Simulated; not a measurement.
# λ, α²F and ρ(T) of ScGeB in the AlB2 type, part 2 of 5

How good a conductor is ScGeB in the AlB2 type when only phonons scatter, and how much computing does the answer need?

DFT LDA, scalar-relativistic, plane waves, PAW; PAW set soft_1.

So far. Step 2 (Rough relaxation): The largest force is now zero by symmetry and the largest stress component 0.040 GPa. Step 3 (Relaxing cell and atoms): The largest force is now zero by symmetry and the largest stress component 0.0053 GPa. The relaxed cell has a = 3.511, c = 3.662 Å (conventional setting).

The structure was built from a prototype and need not be the compound's stable phase.

## (4) Tight relaxation

No force is left; the cell is relaxed once more with another smearing and tight thresholds.

input.yaml

```yaml
crystal:
  lattice:
    - [3.5107120537, -2.5876e-06, 0.0]
    - [-1.755353786, 3.0403671177, 0.0]
    - [0.0, 0.0, 3.6622139735]
  atoms:
    - { symbol: Sc, position: [0.0, 0.0, 0.0] }
    - { symbol: B, position: [0.3333333333, 0.6666666667, 0.5] }
    - { symbol: Ge, position: [0.6666666667, 0.3333333333, 0.5] }
kpoints:
  mp_grid: { grid: [9, 9, 8] }
hamiltonian:
  xc: lda
  pseudopotentials: { kind: paw, paw: { folder: soft_1 }, xc_functional: pbe }
scf:
  occupations: { method: methfessel_paxton, width: 0.2 }
output:
  forces: true
  stress: true
  eigenvalues: true
relax:
  adjacent_minimum: "off"
  f_tol: 0.001
  max_steps: 60
  cell: { stress_tol: 0.01 }
```

Launch:

```
$ dft run input.yaml --threads 4 --pin off --max-ram 12288MiB --backend cpu --events-out ev --progress --plain --runs-dir out
```

Numbers of over 12 decimals in the logs are rounded to 6 here.

Output:

```text
[the first part of the log is left out]
  E_paw        = -2953.886367  (= ΣΔE_a)
  E_vpaw       = -476.284763  (= ΣTr[D̂ρ^β])
  E_aug_tail   = 0.000046  (compensation charges beyond the density's cutoff)
  E_ewald      = -2600.678533
  E_core_change = 2.259084  (= ΣΔE_core)
  E_smearing   = 0.001575  (= −TS)
  E_closure    = -0.000000  (closes the sum)
  Σ components = -6456.134317   (vs F -6456.134317, Δ=0.00e0)
[...]
--- Stress (GPa, compression-positive) ---
       -0.002635      -0.000000       0.000000
        0.000000      -0.002635       0.000000
        0.000000       0.000000       0.006171
  P = ⅓ Tr σ = 0.0003 GPa (0.003 kbar)
--- Band table (eV; the first three rows and the last of 60) ---
[...]
--- Relaxed structure (2 steps of the walk, 2 accepted, 1 SCFs on fresh bases) ---
[...]
cell:  # Å, volume = 39.0830 Å³
    - [3.510576, -2.5874548816802957e-6, 0.0]
    - [-1.755286, 3.040249, 0.0]
    - [0.0, 0.0, 3.661846]
  atoms:
    - { symbol: Sc, position: [0, 0, 0.0] }
    - { symbol: B, position: [0.333333, 0.666667, 0.5] }
    - { symbol: Ge, position: [0.666667, 0.333333, 0.5] }
```

Elapsed: 3.9 s, on 4 threads of Intel Xeon Platinum 8488C (Sapphire Rapids), shared host; peak memory 0.54 GiB.

Little changed from the start: no atom moved by 0.005 Å and no cell edge by 0.1 %.

Numbers from this step:

* pressure: 3.00e-4 GPa

The largest force is now zero by symmetry and the largest stress component 0.0062 GPa, small enough for phonons.

## (5) Phonons: q 2×2×2, k 6×6×4

Couplings are defined for a stable lattice alone, so phonons come first.

input.yaml

```yaml
crystal:
  lattice:
    - [3.5105757405, -2.5875e-06, 0.0]
    - [-1.7552856294, 3.0402490669, 0.0]
    - [0.0, 0.0, 3.6618457196]
  atoms:
    - { symbol: Sc, position: [0.0, 0.0, 0.0] }
    - { symbol: B, position: [0.3333333333, 0.6666666667, 0.5] }
    - { symbol: Ge, position: [0.6666666667, 0.3333333333, 0.5] }
kpoints:
  mp_grid: { grid: [6, 6, 4] }
hamiltonian:
  xc: lda
  pseudopotentials: { kind: paw, paw: { folder: soft_1 }, xc_functional: pbe }
scf:
  occupations: { method: methfessel_paxton, width: 0.2 }
output:
  eigenvalues: true
phonons:
  method: dfpt
  qmesh: [2, 2, 2]
  temperatures: { t_max: 1000, t_step: 50 }
  qpath:
    path:
      - [[0.0, 0.0, 0.0], [0.5, 0.0, 0.0], [0.33333333, 0.33333333, 0.0], [0.0, 0.0, 0.0], [0.0, 0.0, 0.5], [0.5, 0.0, 0.5], [0.33333333, 0.33333333, 0.5], [0.0, 0.0, 0.5]]
      - [[0.5, 0.0, 0.5], [0.5, 0.0, 0.0]]
      - [[0.33333333, 0.33333333, 0.5], [0.33333333, 0.33333333, 0.0]]
    npoints: 10
```

Output:

```text
Warning: phonons: the dynamical matrix that this run interpolates holds no multipole term above the dipole-dipole one, and a site of this crystal is no centre of inversion, so its interpolated transverse optical and acoustic branches and sound speeds can stay off near Gamma, and the density of states and the thermodynamics with them. What a run solves at a wave vector of phonons.qpoints, Gamma apart, where the deck admits one, is free of this, and under fd what a larger phonons.supercell samples
[...]
Crystal: 3 atoms, lattice volume = 39.083 Å³
Basis set: ecut = 420 eV, 763 PW (Γ), exchange–correlation on 48×48×50 points (8 copies of the dense FFT grid, shifted against one another)
Bands: 18, of which v1, the nominal top of the filled ones, is band 14 counted from 1 (13 counted from 0)
Symmetry: 12 space group operations
k-points: 21 of 144 (time reversal used)
[...]
SCF iter   1: F=—  HF=-6456.545930 eV  |F-HF|=—  |Δ(HF+E_count)|=         —  Δρ=5.03e-2  dr2=1.31e0  ethr=3.10e-3  ⟨swp⟩=5.0  Hψ=1527  notcnv=0
[...]
SCF iter   9: F=-6456.110445 eV  HF=-6456.110445 eV  |F-HF|=1.82e-12  |Δ(HF+E_count)|=  1.56e-10  S|Δr|=    0.00e0  Δρ=2.10e-7  dr2=7.15e-12  ethr=1.00e-12  ⟨swp⟩=3.9  Hψ=1739  notcnv=0
SCF 1 converged in 9 iterations: F = -6456.110445 eV  dr2 = 7.15e-12
[...]
SCF iter   1: F=—  HF=-6456.110446 eV  |F-HF|=—  |Δ(HF+E_count)|=         —  Δρ=2.42e-7  dr2=9.66e-12  ethr=5.84e-8  ⟨swp⟩=3.0  Hψ=2568  notcnv=0
eigensolver tolerance schedule: the retry pair's looser diagonalisation over-reported the residual by 1692327.12 of it (diagonalisation noise at an unbounded share of the residual, at the tolerance the schedule requests for it); recorded, not acted on — ethr = c·dr2/N_el stays at c = 1.0e-1
[...]
SCF iter   2: F=—  HF=-6456.110445 eV  |F-HF|=—  |Δ(HF+E_count)|=   1.00e-6  S|Δr|=    0.00e0  Δρ=1.96e-7  dr2=7.11e-12  ethr=1.00e-12  ⟨swp⟩=4.5  Hψ=1239  notcnv=0
SCF iter   3: F=-6456.110445 eV  HF=-6456.110445 eV  |F-HF|=1.82e-12  |Δ(HF+E_count)|=  5.46e-12  S|Δr|=    0.00e0  Δρ=1.18e-7  dr2=2.19e-12  ethr=1.00e-12  ⟨swp⟩=2.0  Hψ=733  notcnv=0
SCF 2 converged in 3 iterations: F = -6456.110445 eV  dr2 = 2.19e-12
phonons: the bands overlap, so this run is a metal and interpolates without the dipole-dipole term. If the crystal is really an insulator or semiconductor, its LO-TO splitting is missing
NSCF: frozen V_eff on 21 k-points
[...]
DFPT response loops at q = (0, 0, 0) (fractional): preconditioner auto → Kerker (q_TF=auto, 2.581 Å⁻¹) (partly filled bands, converged f_vac=0.000); β = 1.00, the filter's whole step (`scf.mixing.beta` (0.50) is not read by the response loops under this deck's `scf.mixing.preconditioner`; to damp them name `kerker` or `kerker_dos`, under which they read `scf.mixing.beta`, and type it under 1.00, their step now; both keys bind the ground state too); Broyden in place of MSR1
[...]
SCF converged after 9 iterations
Stability not checked: this state was not tested for a lower state beside it, because cold or Methfessel-Paxton smearing, or corrected tetrahedra, fill the levels in a way that the test cannot read (fill_not_monotonic; see scf.lower_state_search)
Free energy (F): -6456.110445 eV
[...]
Internal energy: -6456.111784 eV  (E = F + TS)
E sigma→0 (E₀):  -6456.110780 eV
Entropy (-TS):   0.001339 eV (0.446 meV/atom)
Fermi energy:    13.669852 eV
[...]
--- Band table (eV; the first three rows and the last of 21) ---
  k-point 0: bands = [... 10 lower, 10.8909, 10.9049, 10.9049, 12.2982, 15.6426, 15.8429, 15.8429, 16.3705]
  k-point 1: bands = [... 10 lower, 8.3354, 11.3485, 11.3485, 14.2429, 14.2429, 14.3421, 15.9127, 15.9127]
  k-point 2: bands = [... 10 lower, 6.7118, 12.0062, 12.0062, 13.5917, 13.5917, 14.7064, 14.7064, 15.7064]
  k-point 20: bands = [... 10 lower, 5.0562, 7.7481, 10.3232, 10.8147, 16.5192, 16.9458, 17.2099, 17.2995]
--- Phonons (Γ-DFPT): 6 representative perturbations + reference (Σ response iterations 19) ---
  ASR residual: 6.067e-5 → 0.000e0 eV/Å²; symmetrization residual: 1.728e-6 eV/Å²
  ASR residual per site (eV/Å²): 6.07e-5 5.56e-5 1.49e-5
  Γ frequencies (cm⁻¹): -35.61 0.00 0.00 0.00 273.63 273.63 292.93 657.28 657.28
--- Phonons (arbitrary-q DFPT): 4 irreducible q on the 2×2×2 mesh ---
  q = [0.0000, 0.0000, 0.0000] (star 1, of the zone-centre solve; hermiticity 1.87e-7, symmetrization 1.30e-8): -35.61 -0.00 0.00 0.00 273.63 273.63 292.93 657.28 657.28
  q = [0.0000, 0.0000, -0.5000] (star 1, 6 solved perturbations in 243 linear systems a pass and spin channel, the states on 60 of 144 k-point pairs; hermiticity 5.37e-8, symmetrization 6.90e-8): 163.15 163.15 182.73 228.43 228.43 261.61 275.83 674.05 674.05
[...]
sum rule: each row above includes the acoustic sum rule's correction from the zone centre's row sums; it moved no ω² by more than (1.18 cm⁻¹)²
  mesh force constants: q→R imaginary residual 1.23e-17; ASR residual 6.067e-5 → 0.000e0 eV/Å²; symmetrization residual 2.132e-14 eV/Å²
  interpolated dispersion: 93 rows × 9 modes
  density of states and harmonic sums: on the 20×20×18 q-mesh, interpolated from the force constants of a 2×2×2 supercell (no non-analytic term)
  largest difference from the sums on the solved wave vectors: F 8.20e-2 eV, S 1.25e-4 and C_V 4.30e-5 eV/K
  zero-point energy: 0.178779 eV/cell   skipped modes (ω ≤ 0): 5, of them read as no rigid motion or as one in doubt: 2 (9.722e-4 modes/cell left out, lowest -35.61 cm⁻¹)   left out of the sums: 1.54e-4 of the cell's modes: C_V's classical limit lies that fraction below 3 k_B per atom; for a crystal, a wire or a layer, F and S can be off by more, and a phonons.interpolated_qmesh denser along its periods is the remedy for the sampling
```

Run time: 21 s. Hardware: 4 threads; peak memory 0.64 GiB; 78 s of CPU time.

Numbers from this step:

```yaml
share_of_imaginary_modes_in_the_plain_interpolation_between_solved_wavevectors: 1.00e-4
highest_frequency_solved_or_plainly_interpolated: 686.5 cm⁻¹
```

Solved on the 2×2×2 mesh alone; all other wavevectors are interpolated. The phonon branches at the labelled points (cm⁻¹):

```
    point  branch 1  branch 2  branch 3  branch 4  branch 5  branch 6  branch 7  branch 8  branch 9
        Γ       -36         0         0         0       274       274       293       657       657
  halfway        88       103       143       192       259       276       291       653       672
        M       126       134       217       240       249       280       304       648       686
  halfway       140       166       217       234       245       280       307       652       683
        K       153       202       218       223       236       278       311       656       680
  halfway       104       128       159       200       260       277       290       653       673
        Γ       -36         0         0         0       274       274       293       657       657
  halfway       102       102       123       181       258       258       289       666       666
        A       163       163       183       228       228       262       276       674       674
  halfway       150       175       202       241       253       288       290       667       670
        L       128       187       220       253       264       306       331       655       667
  halfway       130       173       243       253       275       306       323       651       668
        H       130       168       239       282       284       307       309       647       669
  halfway       145       171       220       240       261       293       293       663       671
        A       163       163       183       228       228       262       276       674       674
jump to L       128       187       220       253       264       306       331       655       667
  halfway       130       163       239       251       255       266       324       658       671
        M       126       134       217       240       249       280       304       648       686
jump to H       130       168       239       282       284       307       309       647       669
  halfway       138       192       216       262       266       298       302       652       675
        K       153       202       218       223       236       278       311       656       680
```

The phonon branches as a text plot (rows in cm⁻¹):

```
    671 |********************************************************
    641 | *****************             ********         ********
    611 |
    581 |
    551 |
    521 |
    491 |
    461 |
    431 |
    401 |
    371 |
    340 |                               ***           **
    310 |     *********               ***********     * *********
    280 |******************************   ************ ** *******
    250 |  **************     ******************************  ***
    220 |    * *********       ****** *****      ******* ** *****
    190 |   * *   *******        ** *******       *****      ** *
    160 |  * *   * ** ***     * ******     *********** *** **  **
    130 |  ********  *****     **     ***********     *********
    100 | ****          ***   *
     70 | **             **  **
     40 |**               ** *
     10 |*                  *
    -21 |*                 **
         Γ      M   K       Γ     A      L   H      A|L   M|H   K
```

Among the solved wavevectors the lowest mode, translations apart, is -35.6 cm⁻¹, imaginary.

## (6) Phonons by linear response: q 3×3×2, k 9×9×6

An imaginary mode on so few k-points may come from the sampling, so the phonons are repeated with another q and k mesh.

Edit input.yaml of step 5 so:

```diff
@@ -10,3 +10,3 @@
 kpoints:
-  mp_grid: { grid: [6, 6, 4] }
+  mp_grid: { grid: [9, 9, 6] }
 hamiltonian:
@@ -20,3 +20,3 @@
   method: dfpt
-  qmesh: [2, 2, 2]
+  qmesh: [3, 3, 2]
   temperatures: { t_max: 1000, t_step: 50 }
```

Output:

```text
[...]
Crystal: 3 atoms, lattice volume = 39.083 Å³
Basis set: ecut = 420 eV, 763 PW (Γ), exchange–correlation on 48×48×50 points (8 copies of the dense FFT grid, shifted against one another)
Bands: 18, of which v1, the nominal top of the filled ones, is band 14 counted from 1 (13 counted from 0)
Symmetry: 12 space group operations
k-points: 48 of 486 (time reversal used)
[...]
SCF iter   1: F=—  HF=-6456.564426 eV  |F-HF|=—  |Δ(HF+E_count)|=         —  Δρ=5.00e-2  dr2=1.30e0  ethr=3.10e-3  ⟨swp⟩=5.0  Hψ=3486  notcnv=0
[...]
SCF iter   9: F=-6456.134622 eV  HF=-6456.134622 eV  |F-HF|=9.09e-13  |Δ(HF+E_count)|=  9.28e-11  S|Δr|=    0.00e0  Δρ=1.93e-7  dr2=5.97e-12  ethr=1.00e-12  ⟨swp⟩=3.9  Hψ=3963  notcnv=0
SCF 1 converged in 9 iterations: F = -6456.134622 eV  dr2 = 5.97e-12
[...]
SCF iter   3: F=-6456.134622 eV  HF=-6456.134622 eV  |F-HF|=1.82e-12  |Δ(HF+E_count)|=  5.46e-12  S|Δr|=    0.00e0  Δρ=1.17e-7  dr2=2.16e-12  ethr=1.00e-12  ⟨swp⟩=2.0  Hψ=1671  notcnv=0
SCF 2 converged in 3 iterations: F = -6456.134622 eV  dr2 = 2.16e-12
[...]
SCF converged after 9 iterations
[...]
Free energy (F): -6456.134622 eV
[...]
Internal energy: -6456.135949 eV  (E = F + TS)
E sigma→0 (E₀):  -6456.134953 eV
Entropy (-TS):   0.001327 eV (0.442 meV/atom)
Fermi energy:    13.932499 eV
[...]
--- Band table (eV; the first three rows and the last of 48) ---
  k-point 0: bands = [... 10 lower, 10.8945, 10.9055, 10.9055, 12.3001, 15.6443, 15.8501, 15.8501, 16.3685]
  k-point 1: bands = [... 10 lower, 9.3135, 11.1117, 11.1117, 13.6002, 14.7658, 14.7658, 15.8439, 16.3865]
  k-point 2: bands = [... 10 lower, 7.4988, 11.6374, 11.6374, 13.8768, 13.8768, 15.0168, 15.3509, 15.3509]
  k-point 47: bands = [... 10 lower, 5.0611, 7.7564, 10.3178, 10.8111, 16.5322, 16.9528, 17.2174, 17.2978]
[...]
ASR residual: 4.870e-5 → 0.000e0 eV/Å²; symmetrization residual: 1.832e-6 eV/Å²
  ASR residual per site (eV/Å²): 4.36e-5 4.87e-5 1.60e-5
  Γ frequencies (cm⁻¹): 0.00 0.00 0.00 33.65 271.77 271.77 308.11 660.95 660.95
--- Phonons (arbitrary-q DFPT): 6 irreducible q on the 3×3×2 mesh ---
[...]
interpolated dispersion: 93 rows × 9 modes
[...]
zero-point energy: 0.179456 eV/cell   skipped modes (ω ≤ 0): 3   left out of the sums: 4.20e-5 of the cell's modes: C_V's classical limit lies that fraction below 3 k_B per atom; for a crystal, a wire or a layer, F and S can be off by more, and a phonons.interpolated_qmesh denser along its periods is the remedy for the sampling
```

Elapsed: 1.8 min, on 4 threads; peak memory 1.1 GiB; 6.9 min of CPU time.

This step gave:

* zero point energy: 0.1795 eV/cell
* share of imaginary modes in the plain interpolation between solved wavevectors: 0
* highest frequency, solved or plainly interpolated: 695.4 cm⁻¹
* Debye temperature (second moment): 696 K

Solved on the 3×3×2 mesh alone; all other wavevectors are interpolated. Phonon branches along the path, in cm⁻¹:

```
    point  branch 1  branch 2  branch 3  branch 4  branch 5  branch 6  branch 7  branch 8  branch 9
        Γ         0         0         0        34       272       272       308       661       661
  halfway        98       102       156       187       260       269       305       655       674
        M       140       143       234       241       257       288       304       649       684
  halfway       154       170       234       249       250       285       309       644       690
        K       164       209       224       241       262       278       315       639       695
  halfway       113       125       176       198       258       275       303       653       677
        Γ         0         0         0        34       272       272       308       661       661
  halfway       101       101       119       177       256       256       296       663       663
        A       161       161       180       228       228       252       272       666       666
  halfway       147       178       198       240       256       284       288       666       669
        L       124       185       220       248       263       301       331       657       668
  halfway       129       171       231       254       267       307       324       636       678
        H       133       166       218       267       285       311       312       622       680
  halfway       143       170       220       238       261       289       294       657       675
        A       161       161       180       228       228       252       272       666       666
jump to L       124       185       220       248       263       301       331       657       668
  halfway       132       163       241       254       254       275       325       658       671
        M       140       143       234       241       257       288       304       649       684
jump to H       133       166       218       267       285       311       312       622       680
  halfway       148       192       212       255       282       299       308       631       688
        K       164       209       224       241       262       278       315       639       695
```

The phonon branches as a text plot (rows in cm⁻¹):

```
    681 |  ***************         *****************    *********
    652 |**************************  ******    ************     *
    623 |                                  ****            *****
    594 |
    565 |
    536 |
    507 |
    478 |
    449 |
    420 |
    391 |
    362 |
    333 |                              *****          ***
    304 |***********************      ************    *  ********
    275 |*****  ****** ******** *********************************
    246 |   *************      ************    ************  ****
    217 |    **    *****        ****  **** ***** * ****    ******
    188 |   **    *  *  *      * ** *******       *****      **
    159 |  **    *******      * ******     *********** *** ** ***
    130 |  *  ***     ****     **     ************    ********
    101 |   **          ***   *
     72 | **             **  **
     43 |**               ****
     14 |*                 **
         Γ      M   K       Γ     A      L   H      A|L   M|H   K
```

Among the solved wavevectors the lowest mode, translations apart, is 33.7 cm⁻¹, so these are real on this k mesh.

[end of part 2 of 5]

[Logs are printed without paths, hosts, clocks, repeated set-up lines and the standing remarks that a program may print on its own settings, such as how far it seeks lower states.]

[Hosts, paths, dates, database ids (printed as entryN), source tags and the programs' standing remarks are cut or masked in the printed files.]
